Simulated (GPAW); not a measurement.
# honeycomb PAs monolayer: simulated STM images

Wanted: filled- and empty-state images of honeycomb PAs monolayer, with its work function.

Program: GPAW 26.7.0. Level of theory: GPAW, PAW setups; layer in a repeated cell with vacuum, relaxation of atoms and in-plane cell, in the first sound run; inputs show where later runs differ. Results are calculated unless marked as measured.

### Step 1. Set-up

The cell holds 2 atoms: 1 As and 1 P. Its edges and angles: a = 3.440 Å, b = 3.440 Å, c = 17.320 Å, α = 90.0°, β = 90.0°, γ = 120.0°. Vacuum lies along c.

### Step 2. Relaxing the atoms

Forces are removed first; all later runs use this geometry.

Input file run.py:

```python
import json
import numpy as np
from ase import Atoms
from ase.filters import FrechetCellFilter
from ase.optimize import BFGS
from gpaw import GPAW, PW

slab = Atoms(
    ['As', 'P'],
    positions=[
        [1.72000, 0.99304, 8.00000],
        [-0.00000, 1.98608, 9.32000]],
    cell=[[3.44, 0.0, 0.0], [-1.72, 2.97913, 0.0], [0.0, 0.0, 17.32]],
    pbc=[True, True, True])

slab.calc = GPAW(mode=PW(600), xc='PBE', kpts={'size': (9, 9, 1), 'gamma': True},
                 occupations={'name': 'fermi-dirac', 'width': 0.05}, nbands='160%',
                 convergence={'density': 1e-05}, maxiter=200,
                 symmetry={'tolerance': 1e-3}, txt='slab.txt')
result = {}
# The in-plane cell is free; stress needs a cell that repeats along all three vectors
path = []
opt = BFGS(FrechetCellFilter(slab, mask=[1, 1, 0, 0, 0, 1]), maxstep=0.2)
opt.attach(lambda: path.append((slab.get_potential_energy(), slab.positions.tolist(), slab.get_forces().tolist())))
result['relaxed'] = bool(opt.run(fmax=0.02, steps=45))
result['path'] = path
result['cell'] = slab.cell.tolist()
print('in-plane lattice', slab.cell.cellpar().round(4)[[0, 1, 5]])
energy = slab.get_potential_energy()
fermi = slab.calc.get_fermi_level()
v = slab.calc.get_electrostatic_potential().mean((0, 1)) - fermi
n = slab.calc.get_pseudo_density().mean((0, 1))
L = slab.cell[2, 2]
z = np.arange(len(v)) * L / len(v)
low, high = slab.positions[:, 2].min(), slab.positions[:, 2].max()
below, above = np.interp([low - 5.8, high + 5.8], z, v)
slopes = [np.interp(x, z, np.gradient(v, z)) for x in (low - 5.8, high + 5.8)]
eps = np.array([[slab.calc.get_eigenvalues(k, s) for k in range(len(slab.calc.get_ibz_k_points()))]
                for s in range(slab.calc.get_number_of_spins())]) - fermi
top, bottom = eps[eps < 0].max(), eps[eps > 0].min()
dipole = slab.get_dipole_moment()[2]
print(f'energy {energy:.4f} eV, Fermi level {fermi:.4f} eV, dipole {dipole:.5f} e A')
print(f'potential 5.8 A off the faces, from the Fermi level: lower {below:.4f} eV, upper {above:.4f} eV')
print(f'slope of the potential there: lower {slopes[0]:.5f}, upper {slopes[1]:.5f} eV/A')
print(f'nearest levels on the mesh: {top:.4f} and {bottom:.4f} eV')
print('magnetic moment', round(slab.get_magnetic_moment(), 3))
result.update(energy=energy, fermi=fermi, dipole=dipole, below=below, above=above, slopes=slopes, edges=[top, bottom],
              z=z.tolist(), v=v.tolist(), n=n.tolist(), positions=slab.positions.tolist(),
              forces=slab.get_forces(apply_constraint=False).tolist(), moments=slab.get_magnetic_moments().tolist())
json.dump(result, open('result.json', 'w'))
```

The run is started by

```sh
> OMP_NUM_THREADS=1 OPENBLAS_NUM_THREADS=1 python run.py
```

Output:

```text
Step          Energy          fmax
BFGS:    0       -9.894842        0.144852
BFGS:    1       -9.895583        0.108375
BFGS:    2       -9.896277        0.044456
BFGS:    3       -9.896375        0.042308
BFGS:    4       -9.896506        0.012606
in-plane lattice [  3.4581   3.4581 120.    ]
energy -9.8965 eV, Fermi level -2.3192 eV, dipole -0.03647 e A
potential 5.8 A off the faces, from the Fermi level: lower 4.8204 eV, upper 4.9822 eV
slope of the potential there: lower -0.03679, upper -0.03679 eV/A
nearest levels on the mesh: -0.8973 and 0.9390 eV
magnetic moment 0.0
```

The job ended after 32 s (1 thread of Arm Neoverse V2, shared host; peak memory 0.24 GiB).

This step gave:

* dipole along the normal: -0.03647 e·Å
* levels nearest the Fermi level on the mesh: -0.8973, 0.9390 eV from the Fermi level

The electrostatic potential energy of an electron (without an applied field's), less the Fermi level, planar mean by z:

```csv
z (Å),"electrostatic potential energy of an electron (without an applied field's), less the Fermi level, planar mean (eV)"
0,4.90
1,4.86
2,4.83
3,4.79
4,4.75
5,4.70
6,4.49
7,1.75
8,-15.9
9,-10.7
10,-0.811
11,4.77
12,5.07
13,5.06
14,5.02
15,4.99
16,4.95
17,4.91
```

Table of pseudo valence density, planar mean by z:

z (Å), pseudo valence density, planar mean (e/Å³) and a bar from the least value:
```
     0.00      0.000 
     0.53      0.000 
     0.88      0.000 
     1.41      0.000 
     1.77      0.000 
     2.30      0.000 
     2.83      0.000 
     3.18      0.000 
     3.71      0.000 
     4.24      0.000 
     4.60      0.000 
     5.13      0.001 
     5.48      0.002 
     6.01      0.008 #
     6.54      0.034 ###
     6.89      0.087 ######
     7.42      0.255 ###################
     7.95      0.168 ############
     8.31      0.338 #########################
     8.84      0.405 ##############################
     9.19      0.306 #######################
     9.72      0.263 ###################
    10.25      0.122 #########
    10.60      0.050 ####
    11.13      0.011 #
    11.66      0.002 
    12.02      0.001 
    12.55      0.000 
    12.90      0.000 
    13.43      0.000 
    13.96      0.000 
    14.32      0.000 
    14.85      0.000 
    15.38      0.000 
    15.73      0.000 
    16.26      0.000 
    16.61      0.000 
    17.14      0.000
```

The relaxation lowered the energy of the cell by 0.00166 eV (energies extrapolated to zero smearing; the optimiser's log prints free energies). The largest force left on a free atom is 0.013 eV/Å.

### Step 3. The slab's potential

With the geometry fixed, the planar mean of the potential gives the vacuum level on each side.

This step: GPAW, PAW setups; slab in vacuum (GPAW 26.7.0).

Input file run.py:

```python
import json
import numpy as np
from ase import Atoms
from ase.dft.stm import STM
from gpaw import GPAW, PW

slab = Atoms(
    ['As', 'P'],
    positions=[
        [1.72905, 0.99826, 8.00000],
        [0.00000, 1.99653, 9.32325]],
    cell=[[3.4581, 0.0, 0.0], [-1.72905, 2.9948, 0.0], [0.0, 0.0, 17.3232]],
    pbc=[True, True, False])

slab.calc = GPAW(mode=PW(400), xc='PBE', kpts={'size': (9, 9, 1), 'gamma': True},
                 occupations={'name': 'fermi-dirac', 'width': 0.05}, nbands='160%',
                 convergence={'density': 1e-05}, maxiter=200,
                 poissonsolver={'dipolelayer': 'xy'},
                 symmetry={'tolerance': 1e-3}, txt='slab.txt')
result = {}
energy = slab.get_potential_energy()
fermi = slab.calc.get_fermi_level()
v = slab.calc.get_electrostatic_potential().mean((0, 1)) - fermi
n = slab.calc.get_pseudo_density().mean((0, 1))
L = slab.cell[2, 2]
z = np.arange(len(v)) * L / len(v)
low, high = slab.positions[:, 2].min(), slab.positions[:, 2].max()
below, above = np.interp([low - 5.8, high + 5.8], z, v)
slopes = [np.interp(x, z, np.gradient(v, z)) for x in (low - 5.8, high + 5.8)]
eps = np.array([[slab.calc.get_eigenvalues(k, s) for k in range(len(slab.calc.get_ibz_k_points()))]
                for s in range(slab.calc.get_number_of_spins())]) - fermi
top, bottom = eps[eps < 0].max(), eps[eps > 0].min()
dipole = slab.get_dipole_moment()[2]
print(f'energy {energy:.4f} eV, Fermi level {fermi:.4f} eV, dipole {dipole:.5f} e A')
print(f'potential 5.8 A off the faces, from the Fermi level: lower {below:.4f} eV, upper {above:.4f} eV')
print(f'slope of the potential there: lower {slopes[0]:.5f}, upper {slopes[1]:.5f} eV/A')
print(f'nearest levels on the mesh: {top:.4f} and {bottom:.4f} eV')
print('magnetic moment', round(slab.get_magnetic_moment(), 3))
result.update(energy=energy, fermi=fermi, dipole=dipole, below=below, above=above, slopes=slopes, edges=[top, bottom],
              z=z.tolist(), v=v.tolist(), n=n.tolist(), positions=slab.positions.tolist(),
              forces=slab.get_forces(apply_constraint=False).tolist(), moments=slab.get_magnetic_moments().tolist())

# Images need the states of the whole zone, up to time reversal
slab.calc = slab.calc.fixed_density(symmetry={'point_group': False}, txt='states.txt', nbands='250%',
                                    convergence={'bands': 'CBM+1.8'})
stm = STM(slab)
result['stm'] = []
for bias in [-2.0, -1.0, 1.5]:
    height = high + 3.5
    current = stm.get_averaged_current(bias, height)
    x, y, h = stm.scan(bias, current)
    i, f = divmod(height / L * stm.ldos.shape[2], 1)
    I = abs((1 - f) * stm.ldos[:, :, int(i)] + f * stm.ldos[:, :, int(i) + 1])
    print(f'bias {bias} V: mean current at 3.5 A {current:.4e}, corrugation {np.ptp(h):.4f} A')
    result['stm'].append(dict(bias=bias, current=current, h=(h - high).tolist(), I=I.tolist()))
json.dump(result, open('result.json', 'w'))
```

Output:

```text
energy -9.8941 eV, Fermi level -2.3177 eV, dipole -0.02833 e A
potential 5.8 A off the faces, from the Fermi level: lower 4.6524 eV, upper 5.1472 eV
slope of the potential there: lower -0.00001, upper -0.00000 eV/A
nearest levels on the mesh: -0.9006 and 0.9355 eV
magnetic moment 0.0
bias -2.0 V: mean current at 3.5 A 3.9512e-05, corrugation 0.2359 A
bias -1.0 V: mean current at 3.5 A 9.0496e-10, corrugation 13.0276 A
bias 1.5 V: mean current at 3.5 A 1.2894e-05, corrugation 0.1439 A
```

Wall time 15 s (1 thread); peak memory 0.22 GiB.

This step gave:

| Item | Value |
| --- | --- |
| dipole along the normal | -0.02833 e·Å |
| levels nearest the Fermi level on the mesh | -0.9006, 0.9355 eV from the Fermi level |
| upper work function | 5.147 eV |
| lower work function | 4.652 eV |
| corrugation -2 | 0.2359 Å |
| corrugation 1.5 | 0.1439 Å |
| upper ionisation energy | 6.048 eV |

Table of electrostatic potential energy of an electron (without an applied field's), less the Fermi level, planar mean by z:

z (Å), electrostatic potential energy of an electron (without an applied field's), less the Fermi level, planar mean (eV) and a bar from the least value:
```
      0.0        4.9 ##############################
      0.5        4.7 #############################
      1.0        4.7 #############################
      1.5        4.7 #############################
      2.0        4.7 #############################
      2.5        4.7 #############################
      3.0        4.7 #############################
      3.5        4.7 #############################
      4.0        4.7 #############################
      4.5        4.6 #############################
      5.0        4.6 #############################
      5.5        4.6 #############################
      6.0        4.5 #############################
      6.5        3.9 ############################
      7.0        1.7 #########################
      7.5       -5.8 ##############
      8.0      -15.9 
      8.5       -9.1 ##########
      9.0      -10.6 ########
      9.5      -11.8 ######
     10.0       -0.9 #####################
     10.5        3.6 ############################
     11.0        4.8 #############################
     11.5        5.1 ##############################
     12.0        5.1 ##############################
     12.5        5.1 ##############################
     13.0        5.1 ##############################
     13.5        5.1 ##############################
     14.0        5.1 ##############################
     14.5        5.1 ##############################
     15.0        5.1 ##############################
     15.5        5.1 ##############################
     16.0        5.1 ##############################
     16.5        5.1 ##############################
     17.0        5.1 ##############################
```

Pseudo valence density, planar mean against z:

```csv
z (Å),"pseudo valence density, planar mean (e/Å³)"
0.00,-1.7e-6
0.65,1.8e-6
1.08,1.8e-6
1.73,-1.8e-6
2.38,2.5e-6
3.03,8.3e-7
3.46,6.7e-6
4.11,5.1e-5
4.76,2.7e-4
5.41,0.00155
5.85,0.00505
6.50,0.0304
7.15,0.158
7.58,0.274
8.23,0.287
8.88,0.399
9.53,0.263
9.96,0.211
10.61,0.0488
11.26,0.00770
11.69,0.00223
12.34,3.6e-4
12.99,5.8e-5
13.64,1.1e-5
14.08,4.4e-6
14.72,-9.4e-7
15.37,1.6e-6
16.02,-1.6e-6
16.46,-1.6e-6
17.11,1.7e-6
```

Tip height over the top atom over a1 and a2. Sample bias -2 V, constant current at the mean current 3.5 Å over the top atom.

Ten even steps from '0' (3.39 Å) to '9' (3.62 Å):
```
1123566776653211
1245678887654211
2356889988653211
3568999998653222
4678999987642222
5689999986532123
5789999875321123
5788988753210123
5678876532100123
5666665321000123
4555543210000123
3343322100000122
2222221111111122
1111222222222221
1111223333332211
1112345555543211
```
Columns: a1 from 0 to 0.938; rows upwards: a2 from 0 to 0.938.

Local density of states summed over the bias window over a1 and a2. Sample bias -2 V, constant height 3.5 Å over the top atom.

Values in units of 1e-5 arbitrary, 16 rows by 16 columns:
```
3.3 3.4 3.6 3.8 4.0 4.3 4.5 4.6 4.6 4.5 4.3 4.0 3.8 3.6 3.4 3.3
3.4 3.6 3.8 4.1 4.4 4.7 4.9 5.0 4.9 4.7 4.4 4.1 3.8 3.6 3.4 3.4
3.5 3.8 4.1 4.5 4.9 5.1 5.3 5.3 5.1 4.9 4.5 4.1 3.8 3.5 3.4 3.4
3.7 4.0 4.4 4.9 5.2 5.5 5.6 5.5 5.2 4.9 4.4 4.0 3.7 3.5 3.4 3.5
3.9 4.3 4.7 5.1 5.5 5.6 5.6 5.5 5.1 4.7 4.3 3.9 3.6 3.4 3.4 3.6
4.0 4.5 4.9 5.3 5.6 5.6 5.6 5.3 4.9 4.5 4.0 3.7 3.4 3.4 3.4 3.7
4.1 4.6 5.0 5.3 5.5 5.5 5.3 5.0 4.6 4.1 3.7 3.4 3.3 3.3 3.4 3.7
4.2 4.6 4.9 5.1 5.2 5.1 4.9 4.6 4.2 3.8 3.5 3.2 3.2 3.2 3.5 3.8
4.1 4.5 4.7 4.9 4.9 4.7 4.5 4.1 3.8 3.5 3.2 3.1 3.1 3.2 3.5 3.8
4.0 4.3 4.4 4.5 4.4 4.3 4.0 3.7 3.5 3.2 3.1 3.0 3.1 3.2 3.5 3.7
3.9 4.0 4.1 4.1 4.0 3.9 3.7 3.4 3.2 3.1 3.0 3.0 3.1 3.2 3.4 3.7
3.7 3.8 3.8 3.8 3.7 3.6 3.4 3.3 3.2 3.1 3.1 3.1 3.2 3.3 3.4 3.6
3.5 3.6 3.6 3.5 3.5 3.4 3.4 3.3 3.2 3.2 3.2 3.2 3.3 3.4 3.4 3.5
3.4 3.4 3.4 3.4 3.4 3.4 3.4 3.4 3.5 3.5 3.5 3.4 3.4 3.4 3.4 3.4
3.3 3.3 3.4 3.4 3.5 3.6 3.7 3.7 3.8 3.8 3.7 3.7 3.6 3.5 3.4 3.4
3.3 3.3 3.4 3.5 3.7 3.9 4.0 4.1 4.2 4.1 4.0 3.9 3.7 3.5 3.4 3.3
```
Columns: a1 from 0 to 0.938; rows upwards: a2 from 0 to 0.938.

Tip height over the top atom over a1 and a2. Sample bias 1.5 V, constant current at the mean current 3.5 Å over the top atom.

Ten even steps from '0' (3.42 Å) to '9' (3.57 Å):
```
9987654444567899
9887654445678899
8776554455677888
7665544455667777
5555444455555665
4444444444444444
3444444443322223
3445554432111112
3455554321000012
4566654310000013
5677654210000124
7787754210001245
8888764210012467
9998764211124678
9998754322345789
9998754333457899
```
Columns: a1 from 0 to 0.938; rows upwards: a2 from 0 to 0.938.

Local density of states summed over the bias window over a1 and a2. Sample bias 1.5 V, constant height 3.5 Å over the top atom.

Ten even steps from '_' (1.09 × 1e-5 arbitrary) to '@' (1.50 × 1e-5 arbitrary):
```
@@@@%%##**++==----==++**##%%@@@@
%%%%##**++==========++**##%%%%@@
####**++++========++++**####%%%%
****++++==========++++******##**
++++================++++++++++++
======================----------
----============----::::::::::::
----==========----::..........::
--====++++====--::..________..::
==++++++++++==::..__________..::
++********++--::..________..::--
**######**++--::..______..::--++
##%%%%##**++--::..____..::--++**
%%@@%%%%##++--::......::--++##%%
@@@@@@%%**++--::::::::--++**%%@@
@@@@%%##**++==------==++**##%%@@
```
Columns: a1 from 0 to 0.938; rows upwards: a2 from 0 to 0.938.

The layer is gapped, so the Fermi level lies somewhere inside the gap, set by smearing and numerics, and these work functions are no property of the material; the band edges below the vacuum level are. The potential is flat to 9.0e-6 eV/Å where it is read, so the vacuum is wide enough. At -1 V the search found no usable constant-current contour near the set height, so the printed corrugation is no image; it is left out.

### Step 4. A changed run

One more run, with changed settings.

Edit run.py of step 3 so:

```diff
@@ -3,3 +3,2 @@
 from ase import Atoms
-from ase.dft.stm import STM
 from gpaw import GPAW, PW
@@ -12,3 +11,3 @@
     cell=[[3.4581, 0.0, 0.0], [-1.72905, 2.9948, 0.0], [0.0, 0.0, 17.3232]],
-    pbc=[True, True, False])
+    pbc=[True, True, True])
 
@@ -16,3 +15,3 @@
                  occupations={'name': 'fermi-dirac', 'width': 0.05}, nbands='160%',
-                 convergence={'density': 1e-05}, maxiter=200,
+                 convergence={'density': 1e-05}, maxiter=50,
                  poissonsolver={'dipolelayer': 'xy'},
@@ -41,16 +40,2 @@
               forces=slab.get_forces(apply_constraint=False).tolist(), moments=slab.get_magnetic_moments().tolist())
-
-# Images need the states of the whole zone, up to time reversal
-slab.calc = slab.calc.fixed_density(symmetry={'point_group': False}, txt='states.txt', nbands='250%',
-                                    convergence={'bands': 'CBM+1.8'})
-stm = STM(slab)
-result['stm'] = []
-for bias in [-2.0, -1.0, 1.5]:
-    height = high + 3.5
-    current = stm.get_averaged_current(bias, height)
-    x, y, h = stm.scan(bias, current)
-    i, f = divmod(height / L * stm.ldos.shape[2], 1)
-    I = abs((1 - f) * stm.ldos[:, :, int(i)] + f * stm.ldos[:, :, int(i) + 1])
-    print(f'bias {bias} V: mean current at 3.5 A {current:.4e}, corrugation {np.ptp(h):.4f} A')
-    result['stm'].append(dict(bias=bias, current=current, h=(h - high).tolist(), I=I.tolist()))
 json.dump(result, open('result.json', 'w'))
```

Output:

```text
AssertionError
```

Elapsed: 0.69 s, on 1 thread; peak memory 0.12 GiB.

The program refused the input before any cycle.

The fault put into the input: a dipole layer in a cell that repeats along the normal (pbc_z = true).

### Step 5. Outcome

| Quantity | Value |
| --- | --- |
| work function, upper and lower face (Fermi level placed in the gap by the smearing) | 5.147 and 4.652 eV |
| ionisation energy from the upper face (highest filled level on the mesh) | 6.05 eV |
| electron affinity from the upper face (lowest empty Kohn-Sham level on the mesh) | 4.21 eV |
| dipole along the normal | -0.0283 e Å |
| corrugation at -2 V | 0.236 Å |
| corrugation at 1.5 V | 0.144 Å |

In words: The corrugation at constant current is largest at -2 V, where the tip height varies by 0.24 Å over the cell. Negative sample bias images filled states, positive bias empty ones. The two faces differ by 0.49 eV, the step that the slab's dipole makes (e p/(ε0 A) gives 0.49 eV), so the dipole layer is needed. The levels nearest the Fermi level on the mesh lie 1.84 eV apart, so the slab is gapped there: the smearing puts the Fermi level inside the gap, and from either face the ionisation energy is the work function plus 0.90 eV. Both are Kohn-Sham levels on the mesh, and semilocal gaps are too small, so the affinity tends to come out too large and the ionisation energy too small. The images are of Tersoff-Hamann type: an s-wave tip, no tip-sample forces, heights closer than in a microscope. The relaxation of atoms and cell ran in a fully periodic cell without the dipole layer, so the atoms of this polar layer felt a small spurious field. Biases count from a Fermi level whose place in the gap is arbitrary, so only their reach past the band edges has a meaning. The layer's cell and atoms come from the relaxation; spin-orbit coupling and temperature are left out.

[Logs are printed without paths, hosts, clocks, repeated set-up lines and the standing remarks that a program may print on its own settings, such as how far it seeks lower states.]

[Hosts, paths, dates, database ids (printed as entryN), source tags and the programs' standing remarks are cut or masked in the printed files.]
